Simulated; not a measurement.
# Simulated STM of Al(111)-c(4x2)-Si, fcc site, part 2 of 3

What would an STM show on Al(111)-c(4x2)-Si, fcc site at several biases?

Plane-wave DFT, PBE-D3(BJ), built-in PAW (the session's first sound run).

So far, work function, upper face (eV): step 2 (relaxing the slab) 4.77.

## 3. Band densities for the images

This step: plane-wave DFT, PBE-D3(BJ), built-in PAW; Tersoff-Hamann images.

In the Tersoff-Hamann model the current follows the density of the states between the Fermi level and the bias, at the tip's place. That density is a faint tail, so the mesh is dense, empty bands are added and converged tightly, and narrow windows give the spectrum.

The input, input.yaml:

```yaml
crystal:
  lattice:
    - [5.7275649276, 0.0, 0.0]
    - [0.0, 4.9602167291, 0.0]
    - [0.0, 0.0, 25.7071254804]
  atoms:
    - { symbol: Al, position: [0.0, 0.0, 0.3306476256] }
    - { symbol: Al, position: [0.25, 0.5, 0.3306476256] }
    - { symbol: Al, position: [0.5, 0.0, 0.3306476256] }
    - { symbol: Al, position: [0.75, 0.5, 0.3306476256] }
    - { symbol: Al, position: [0.0, 0.66666667, 0.4216056205] }
    - { symbol: Al, position: [0.25, 0.16666667, 0.4216056205] }
    - { symbol: Al, position: [0.5, 0.66666667, 0.4216056205] }
    - { symbol: Al, position: [0.75, 0.16666667, 0.4216056205] }
    - { symbol: Al, position: [0.0020827055, 0.3333050532, 0.5086631924] }
    - { symbol: Al, position: [0.25, 0.8323818038, 0.509560023] }
    - { symbol: Al, position: [0.4979172945, 0.3333050532, 0.5086631924] }
    - { symbol: Al, position: [0.75, 0.831678583, 0.5073873522] }
    - { symbol: Al, position: [-0.0119182968, -0.008632162, 0.5980192186] }
    - { symbol: Al, position: [0.25, 0.511086913, 0.5997854705] }
    - { symbol: Al, position: [0.5119182968, -0.008632162, 0.5980192186] }
    - { symbol: Al, position: [0.75, 0.4978618354, 0.5954753523] }
    - { symbol: Si, position: [0.25, 0.1545427135, 0.6670460463] }
kpoints:
  mp_grid: { grid: [10, 12, 1] }
hamiltonian:
  xc: pbe
  dispersion: d3bj
scf:
  occupations: { method: fermi_dirac, width: 0.05 }
  convergence: { dr2_threshold: 1.0e-09 }
  n_extra_bands: 33
efield:
  axis: 3
  dipole_correction: true
  ramp_position: 0.97
  ramp_width: 0.06
output:
  band_densities:
    - { e_range: [-0.3, 0] }
    - { e_range: [-1.0, 0] }
    - { e_range: [-2.0, 0] }
    - { e_range: [0, 0.3] }
    - { e_range: [0, 1.0] }
    - { e_range: [0, 2.0] }
    - { e_range: [-2.0, -1.8] }
    - { e_range: [-1.8, -1.6] }
    - { e_range: [-1.6, -1.4] }
    - { e_range: [-1.4, -1.2] }
    - { e_range: [-1.2, -1.0] }
    - { e_range: [-1.0, -0.8] }
    - { e_range: [-0.8, -0.6] }
    - { e_range: [-0.6, -0.4] }
    - { e_range: [-0.4, -0.2] }
    - { e_range: [-0.2, 0.0] }
    - { e_range: [0.0, 0.2] }
    - { e_range: [0.2, 0.4] }
    - { e_range: [0.4, 0.6] }
    - { e_range: [0.6, 0.8] }
    - { e_range: [0.8, 1.0] }
    - { e_range: [1.0, 1.2] }
    - { e_range: [1.2, 1.4] }
    - { e_range: [1.4, 1.6] }
    - { e_range: [1.6, 1.8] }
    - { e_range: [1.8, 2.0] }
  band_residual_tolerance: 0.0001
  dos: { projected: true, e_range: [-5, 4] }
  write_potential: true
  write_density: true
  volumetric_format: npy
```

Run with:

```sh
dft run input.yaml --threads 2 --pin off --max-ram 3072MiB --backend cpu --events-out ev --progress --plain --runs-dir out
```

Numbers of over 12 decimals in the logs are rounded to 6 here.

Log:

```text
[...]
Crystal: 17 atoms, lattice volume = 730.338 Å³
Basis set: ecut = 420 eV, 14347 PW (Γ)
Bands: 59, of which v1, the nominal top of the filled ones, is band 26 counted from 1 (25 counted from 0)
Symmetry: 2 space group operations
[...]
k-points: 42 of 120 (time reversal used)
[...]
SCF iter   1: F=—  HF=-9236.708856 eV  |F-HF|=—  |Δ(HF+E_count)|=         —  Δρ=1.63e-3  dr2=2.83e-1  ethr=1.77e-3  p=-0.118 e·Å  D=-2.92e-2 V/Å  ΔV_dip=0.75 eV  dr2_dipole=1.39e-1  V_vac-E_F(+/−)=4.70/3.95 eV  ⟨swp⟩=8.0  Hψ=13174  notcnv=0  defer=707
[...]
SCF iter   9: F=-9236.699110 eV  HF=-9236.699110 eV  |F-HF|=1.02e-10  |Δ(HF+E_count)|=   1.29e-9  Δρ=8.77e-8  dr2=1.27e-10  ethr=1.92e-12  p=-0.137 e·Å  D=-3.39e-2 V/Å  ΔV_dip=0.87 eV  dr2_dipole=6.08e-12  V_vac-E_F(+/−)=4.75/3.88 eV  ⟨swp⟩=5.2  Hψ=6432  notcnv=0
SCF 1 converged in 9 iterations: F = -9236.699110 eV  dr2 = 1.27e-10
[...]
SCF converged after 9 iterations
Free energy (F): -9236.699110 eV
[...]
Internal energy: -9236.633596 eV  (E = F + TS)
E sigma→0 (E₀):  -9236.666353 eV
Entropy (-TS):   -0.065514 eV (-3.854 meV/atom)
Fermi energy:    0.428608 eV
Dipole field:    D = -0.033891 V/Å  (p = -0.136788 e·Å, saw-weighted, corrected)
Work function:   Φ+ = 4.7501 eV   Φ− = 3.8788 eV
[...]
--- Band table (eV; the first three rows and the last of 42) ---
  k-point 0: bands = [... 22 lower, -0.4757, -0.3136, -0.2846, 0.0669, 0.2060, 0.4299, 0.5998, 0.6764, ... 29 higher]
  k-point 1: bands = [... 22 lower, -0.8521, -0.3207, -0.1702, 0.2955, 0.3105, 0.4711, 0.6657, 0.7130, ... 29 higher]
  k-point 2: bands = [... 22 lower, -1.0111, -0.7292, -0.2677, 0.1481, 0.2751, 0.5234, 0.7968, 0.8858, ... 29 higher]
  k-point 41: bands = [... 22 lower, 0.5135, 0.6712, 0.7312, 1.0400, 1.2353, 1.8160, 1.8651, 1.9130, ... 29 higher]
--- Band densities, each state counted as filled ---
  window                                       electrons  max residual (eV)  cut levels
  e_range: [-0.3, 0]                            1.883333             3.1e-6           0
  e_range: [-1, 0]                              6.683333             3.8e-6           0
  e_range: [-2, 0]                             13.966667             3.8e-6           0
  e_range: [0, 0.3]                             2.833333             4.4e-5           0
  e_range: [0, 1]                               8.200000             4.4e-5           0
  e_range: [0, 2]                              16.033333             4.4e-5           0
  e_range: [-2, -1.8]                           0.950000             2.4e-6           0
  e_range: [-1.8, -1.6]                         1.550000             3.1e-6           0
  e_range: [-1.6, -1.4]                         1.733333             3.0e-6           0
  e_range: [-1.4, -1.2]                         1.400000             2.8e-6           0
  e_range: [-1.2, -1]                           1.650000             2.6e-6           0
  e_range: [-1, -0.8]                           1.050000             3.0e-6           0
  e_range: [-0.8, -0.6]                         1.783333             3.8e-6           0
  e_range: [-0.6, -0.4]                         1.350000             3.1e-6           0
  e_range: [-0.4, -0.2]                         1.333333             3.0e-6           0
  e_range: [-0.2, 0]                            1.166667             3.1e-6           0
  e_range: [0, 0.2]                             1.933333             4.0e-5           0
  e_range: [0.2, 0.4]                           1.683333             4.4e-5           0
  e_range: [0.4, 0.6]                           1.350000             3.8e-5           0
  e_range: [0.6, 0.8]                           1.416667             3.8e-5           0
  e_range: [0.8, 1]                             1.816667             3.4e-5           0
  e_range: [1, 1.2]                             1.750000             3.3e-5           0
  e_range: [1.2, 1.4]                           1.700000             3.3e-5           0
  e_range: [1.4, 1.6]                           1.400000             3.4e-5           0
  e_range: [1.6, 1.8]                           1.333333             3.7e-5           0
  e_range: [1.8, 2]                             1.650000             3.7e-5           0
```

The job ended after 48 s (2 threads of AMD EPYC 9R45, shared host; peak memory 2.3 GiB; 95 s of CPU time).

This step gave:

```
energy at zero smearing        : -9236.6664 eV
work function, upper face      : 4.750 eV
work function, lower face      : 3.879 eV
dipole along the normal        : -0.1368 e·Å
decay constant at -0.3 V       : 1.205 Å⁻¹
decay constant at -1 V         : 1.257 Å⁻¹
decay constant at -2 V         : 1.304 Å⁻¹
decay constant at +0.3 V       : 1.165 Å⁻¹
decay constant at +1 V         : 1.140 Å⁻¹
decay constant at +2 V         : 1.069 Å⁻¹
step between the vacuum levels : 0.8712 eV
```

Tip height over the top atom over a1 and a2. Constant current at the density 1.565e-05 e/Å^3, sample bias +0.3 V.

Values in Å, 12 rows by 16 columns, each cell a mean:
```
3.48 3.60 3.69 3.74 3.76 3.74 3.68 3.58 3.43 3.25 3.05 2.86 2.78 2.89 3.08 3.28
3.33 3.46 3.56 3.61 3.63 3.61 3.54 3.45 3.28 3.09 2.88 2.69 2.62 2.72 2.92 3.12
3.13 3.27 3.37 3.43 3.45 3.43 3.36 3.25 3.07 2.87 2.66 2.48 2.42 2.51 2.69 2.91
3.02 3.17 3.28 3.34 3.36 3.33 3.26 3.15 2.96 2.76 2.55 2.39 2.33 2.41 2.58 2.79
3.08 3.23 3.33 3.40 3.41 3.39 3.32 3.21 3.02 2.82 2.60 2.42 2.36 2.45 2.63 2.85
3.24 3.37 3.47 3.53 3.55 3.52 3.46 3.36 3.18 2.98 2.76 2.57 2.49 2.60 2.80 3.02
3.43 3.56 3.65 3.71 3.72 3.70 3.64 3.54 3.38 3.20 2.99 2.79 2.71 2.82 3.02 3.23
3.55 3.68 3.76 3.82 3.83 3.81 3.75 3.66 3.50 3.33 3.13 2.94 2.86 2.97 3.16 3.36
3.65 3.77 3.85 3.90 3.92 3.90 3.84 3.75 3.60 3.43 3.24 3.06 2.98 3.09 3.28 3.46
3.68 3.80 3.88 3.93 3.95 3.92 3.87 3.78 3.63 3.47 3.28 3.10 3.03 3.13 3.31 3.50
3.66 3.78 3.87 3.92 3.93 3.91 3.85 3.77 3.62 3.45 3.26 3.09 3.01 3.11 3.30 3.48
3.61 3.73 3.81 3.86 3.88 3.86 3.80 3.71 3.56 3.39 3.20 3.02 2.94 3.04 3.23 3.42
```
Columns: a1 from 0 to 0.95; rows upwards: a2 from 0 to 0.944.

Tip height over the top atom over a1 and a2. Constant current at the density 4.631e-05 e/Å^3, sample bias +1 V.

Ten even steps from '_' (2.58 Å) to '@' (3.96 Å):
```
**##%%%%%%%%%%%%%%##**++==--::..::--==++
++**####%%%%%%####**++==--::......::--==
++++**##########**++++==::....__....::==
==++++**********++++==--::..______..::--
--==++++++++++++++==--::..__________..::
----==++++++++++==----::..__________..::
--====++++++++++====--::..__________..::
--==++++******++++==--::....______....::
==++****######****++==--::....__....::--
++**##############**++==--::......::--==
**####%%%%%%%%%%####**++==--::..::--==++
####%%%%@@@@@@%%%%####**==--::::::--==**
##%%%%@@@@@@@@@@%%%%##**++==::::::==++**
##%%@@@@@@@@@@@@@@%%##**++==--::--==++**
##%%@@@@@@@@@@@@@@%%##**++==--::--==++**
##%%@@@@@@@@@@@@@@%%##**++==--::--==++**
##%%%%@@@@@@@@@@%%%%##**++==--::--==++**
##%%%%@@@@@@@@@@%%%%##**++--::::::--++**
```
Columns: a1 from 0 to 0.95; rows upwards: a2 from 0 to 0.944.

Tip height over the top atom over a1 and a2. Constant current at the density 8.968e-05 e/Å^3, sample bias +2 V.

Values in Å, 12 rows by 16 columns, each cell a mean:
```
3.50 3.61 3.69 3.73 3.75 3.73 3.67 3.59 3.46 3.32 3.17 3.05 3.00 3.07 3.20 3.35
3.39 3.50 3.57 3.62 3.64 3.61 3.56 3.48 3.35 3.21 3.07 2.96 2.91 2.97 3.09 3.24
3.25 3.35 3.43 3.47 3.49 3.47 3.42 3.34 3.21 3.08 2.95 2.85 2.82 2.87 2.97 3.10
3.17 3.27 3.35 3.40 3.41 3.39 3.34 3.26 3.13 3.01 2.90 2.81 2.78 2.82 2.91 3.03
3.20 3.30 3.38 3.43 3.44 3.42 3.37 3.29 3.16 3.04 2.92 2.84 2.81 2.85 2.94 3.06
3.30 3.40 3.48 3.53 3.54 3.52 3.47 3.39 3.26 3.13 3.01 2.91 2.87 2.92 3.02 3.15
3.45 3.55 3.63 3.68 3.69 3.67 3.62 3.54 3.41 3.27 3.13 3.02 2.98 3.04 3.15 3.30
3.55 3.65 3.73 3.78 3.79 3.77 3.72 3.64 3.51 3.37 3.22 3.10 3.06 3.12 3.25 3.39
3.63 3.74 3.81 3.86 3.87 3.85 3.80 3.72 3.59 3.45 3.30 3.18 3.12 3.20 3.33 3.48
3.66 3.77 3.84 3.89 3.90 3.88 3.83 3.75 3.62 3.48 3.33 3.20 3.15 3.22 3.36 3.51
3.65 3.76 3.83 3.88 3.89 3.87 3.82 3.74 3.61 3.47 3.32 3.19 3.14 3.21 3.35 3.50
3.61 3.71 3.79 3.83 3.85 3.83 3.78 3.70 3.57 3.43 3.27 3.14 3.09 3.16 3.30 3.45
```
Columns: a1 from 0 to 0.95; rows upwards: a2 from 0 to 0.944.

Tip height over the top atom over a1 and a2. Constant current at the density 1.868e-05 e/Å^3, sample bias -1 V.

Values in Å, 12 rows by 16 columns, each cell a mean:
```
3.50 3.60 3.68 3.72 3.73 3.71 3.67 3.59 3.46 3.32 3.17 3.03 2.97 3.05 3.20 3.35
3.38 3.48 3.56 3.60 3.61 3.59 3.55 3.47 3.34 3.21 3.05 2.92 2.87 2.94 3.08 3.23
3.22 3.32 3.40 3.44 3.45 3.43 3.38 3.31 3.18 3.05 2.90 2.78 2.73 2.80 2.93 3.07
3.14 3.24 3.31 3.35 3.37 3.35 3.30 3.22 3.10 2.97 2.83 2.72 2.68 2.74 2.85 2.99
3.17 3.28 3.35 3.39 3.41 3.39 3.34 3.26 3.14 3.00 2.87 2.75 2.71 2.77 2.89 3.03
3.29 3.39 3.47 3.51 3.52 3.51 3.46 3.38 3.25 3.12 2.97 2.85 2.80 2.87 3.00 3.14
3.45 3.55 3.62 3.67 3.68 3.66 3.61 3.54 3.41 3.27 3.12 2.99 2.94 3.01 3.15 3.30
3.55 3.65 3.73 3.77 3.78 3.76 3.72 3.64 3.51 3.38 3.23 3.09 3.03 3.11 3.25 3.40
3.64 3.74 3.81 3.85 3.87 3.85 3.80 3.72 3.60 3.46 3.31 3.17 3.12 3.19 3.34 3.49
3.67 3.77 3.84 3.88 3.89 3.87 3.83 3.75 3.63 3.49 3.34 3.20 3.14 3.22 3.37 3.52
3.66 3.76 3.83 3.87 3.88 3.86 3.82 3.74 3.62 3.48 3.33 3.19 3.13 3.21 3.35 3.51
3.61 3.71 3.78 3.82 3.84 3.82 3.77 3.69 3.57 3.43 3.28 3.14 3.08 3.16 3.31 3.46
```
Columns: a1 from 0 to 0.95; rows upwards: a2 from 0 to 0.944.

Density over a1 and a2. Constant height 3.5 Å over the top atom, sample bias +1 V.

Ten even steps from '0' (0.09 × 1e-4 e/Å³) to '9' (1.51 × 1e-4 e/Å³):
```
23456665432110000011
22344444322100000001
12233333221100000001
11122222111000000000
01111211110000000000
01111111110000000000
01111111110000000000
01122222110000000000
11223332211000000000
12334443321100000001
23455555432110000011
34566766543210000012
34678887643211000112
35689998653211000112
45789998754211000112
45789998754211000112
35678987653211000112
34567776543210000012
```
Columns: a1 from 0 to 0.95; rows upwards: a2 from 0 to 0.944.

Local density of states 4 A over the top atom against energy, zero at the Fermi level; values in e/(Å³ eV):

```csv
energy (eV),mean over the cell,over Si (atom 17),over Al (atom 13)
-1.90,2.6e-6,7.9e-6,3.1e-6
-1.70,4.7e-6,1.4e-5,5.6e-6
-1.50,6.8e-6,2.1e-5,8.2e-6
-1.30,8.8e-6,2.8e-5,1.1e-5
-1.10,6.3e-6,1.7e-5,7.6e-6
-0.90,4.1e-6,1.2e-5,4.8e-6
-0.70,7.4e-6,2.3e-5,9.1e-6
-0.50,4.3e-6,1.1e-5,5.3e-6
-0.30,4.7e-6,1.0e-5,5.2e-6
-0.10,6.2e-6,1.5e-5,7.6e-6
0.10,1.3e-5,3.7e-5,1.5e-5
0.30,1.6e-5,4.4e-5,1.9e-5
0.50,1.0e-5,3.1e-5,1.3e-5
0.70,1.2e-5,3.5e-5,1.4e-5
0.90,2.3e-5,6.4e-5,2.7e-5
1.10,1.6e-5,3.8e-5,1.9e-5
1.30,1.4e-5,3.0e-5,1.6e-5
1.50,1.2e-5,2.2e-5,1.4e-5
1.70,1.2e-5,1.7e-5,1.4e-5
1.90,2.5e-5,4.0e-5,2.8e-5
```

States from -1 to 0 eV. Planar mean of the window's density against height over the top atom:

```csv
height over the top atom (Å),planar mean of the window's density (e/Å³)
1.50,0.00232
1.75,0.00132
2.00,7.4e-4
2.25,4.0e-4
2.50,2.2e-4
2.75,1.2e-4
3.00,6.5e-5
3.25,3.5e-5
3.50,1.9e-5
3.75,1.0e-5
4.00,5.3e-6
4.25,2.8e-6
4.50,1.5e-6
4.75,8.0e-7
5.00,4.3e-7
5.25,2.3e-7
5.50,1.2e-7
5.75,6.5e-8
6.00,3.5e-8
6.25,1.9e-8
6.50,1.0e-8
6.75,5.5e-9
7.00,3.0e-9
```

Projected DOS per atom over height of the atomic layer and energy from the Fermi level. Layers: Al4 Al4 Al4 Al4 Si from below.

Values in states/eV, 22 rows by 5 columns, each cell a mean:
```
0.52 0.44 0.42 0.45 0.49
0.52 0.46 0.43 0.49 0.42
0.53 0.47 0.43 0.45 0.43
0.50 0.46 0.41 0.41 0.52
0.49 0.42 0.37 0.40 0.39
0.43 0.37 0.35 0.37 0.40
0.55 0.43 0.44 0.41 0.53
0.54 0.40 0.43 0.41 0.59
0.46 0.36 0.37 0.35 0.58
0.53 0.46 0.42 0.40 0.92
0.41 0.34 0.30 0.34 0.65
0.45 0.34 0.36 0.39 0.82
0.42 0.35 0.37 0.41 1.05
0.42 0.37 0.39 0.43 1.16
0.39 0.33 0.33 0.38 0.80
0.44 0.37 0.37 0.39 0.67
0.41 0.35 0.35 0.40 0.41
0.33 0.32 0.31 0.30 0.31
0.39 0.36 0.34 0.36 0.38
0.34 0.33 0.34 0.33 0.27
0.35 0.31 0.31 0.32 0.30
0.34 0.33 0.33 0.32 0.24
```
Columns: height of the atomic layer (Å) from 8.5 to 17.1 (not evenly spaced); rows upwards: energy from the Fermi level (eV) from -4.97 to 3.92.

Band density in the cb plane at fractional x = 0.250, with atoms of Al and Si within 0.2 Å of it.

Ten steps, logarithmic in the rise over the least value, from '0' (0.00 × 1e-2 Å⁻³) to '9' (1.80 × 1e-2 Å⁻³), each cell a mean:
```
87777778888876678766678888875421000000000000
77766777777764578777667777654321000000000000
77766777777654578777776655443210000000000000
87777778766666677788887654332110000000000000
77777777765677777777777654332100000000000000
55666777765677777775568776432110000000000000
55566777766677887765468887654211000000000000
66777777776677888776689998765321000000000000
77788887777777777776789999876431000000000000
77888876678777777666789998887532100000000000
77789865578777776656789877887532100000000000
77788875688877776656789887887532100000000000
88778887888887777665678999886532100000000000
```
Columns run along c (16.0 Å, from fractional 0.32 to 0.94 of the cell), rows up along b (5.0 Å). Atoms in or near the plane, at fractional coordinates: Al at (0.33, 0.50), Al at (0.42, 0.17), Al at (0.51, 0.83), Al at (0.60, 0.51), Si at (0.67, 0.15).

Band density in the cb plane at fractional x = 0.250, with atoms of Al and Si within 0.2 Å of it.

Ten steps, logarithmic in the rise over the least value, from '0' (0.000 Å⁻³) to '9' (0.063 Å⁻³), each cell a mean:
```
88777777888876788766678888876431000000000000
88766677777765578776667777654321000000000000
88766677777765578877766655543210000000000000
88776777777776678888776554332100000000000000
87777777766777777887777654332100000000000000
66677777766667777875567766543210000000000000
65677777766667778875568887654311000000000000
76777777777677888776689998875421000000000000
87778877787777777777899999986532100000000000
77788875688877777667899998997542100000000000
67788865578877776666899877998642100000000000
77788875688877776656889988997642100000000000
77778887788887777666789999987532100000000000
```
Columns run along c (16.0 Å, from fractional 0.32 to 0.94 of the cell), rows up along b (5.0 Å). Atoms in or near the plane, at fractional coordinates: Al at (0.33, 0.50), Al at (0.42, 0.17), Al at (0.51, 0.83), Al at (0.60, 0.51), Si at (0.67, 0.15).

Band density in the cb plane at fractional x = 0.250, with atoms of Al and Si within 0.2 Å of it.

Values in Å⁻³, 7 rows by 16 columns, each cell a mean:
```
0.05 0.03 0.04 0.05 0.04 0.04 0.04 0.04 0.06 0.06 0.02 0.00 0.00 0.00 0.00 0.00
0.05 0.03 0.04 0.05 0.04 0.03 0.05 0.04 0.02 0.01 0.00 0.00 0.00 0.00 0.00 0.00
0.04 0.05 0.05 0.04 0.04 0.05 0.05 0.03 0.04 0.01 0.00 0.00 0.00 0.00 0.00 0.00
0.02 0.05 0.05 0.03 0.03 0.05 0.04 0.03 0.08 0.04 0.01 0.00 0.00 0.00 0.00 0.00
0.04 0.05 0.05 0.05 0.04 0.05 0.04 0.08 0.13 0.11 0.03 0.00 0.00 0.00 0.00 0.00
0.03 0.05 0.02 0.05 0.04 0.04 0.03 0.08 0.08 0.11 0.06 0.00 0.00 0.00 0.00 0.00
0.04 0.05 0.04 0.05 0.05 0.04 0.03 0.07 0.09 0.12 0.05 0.00 0.00 0.00 0.00 0.00
```
Columns run along c (16.0 Å, from fractional 0.32 to 0.94 of the cell), rows up along b (5.0 Å). Atoms in or near the plane, at fractional coordinates: Al at (0.33, 0.50), Al at (0.42, 0.17), Al at (0.51, 0.83), Al at (0.60, 0.51), Si at (0.67, 0.15).

By hand: a state at energy E under a flat barrier decays with κ = 0.512 √(barrier in eV) Å⁻¹. For the window at +0.3 V the mean barrier is 4.75 − (+0.15) = 4.60 eV, so κ = 1.10 Å⁻¹ for states at the zone centre; the fit gives 1.17 Å⁻¹. It is larger, as for states with momentum along the surface, which decay faster.

Over the biases and setpoints the corrugation runs from 1.1 to 1.6 Å.

[end of part 2 of 3]

[Logs are printed without paths, hosts, clocks, repeated set-up lines and the standing remarks that a program may print on its own settings, such as how far it seeks lower states.]

[Hosts, paths, dates, database ids (printed as entryN), source tags and the programs' standing remarks are cut or masked in the printed files.]
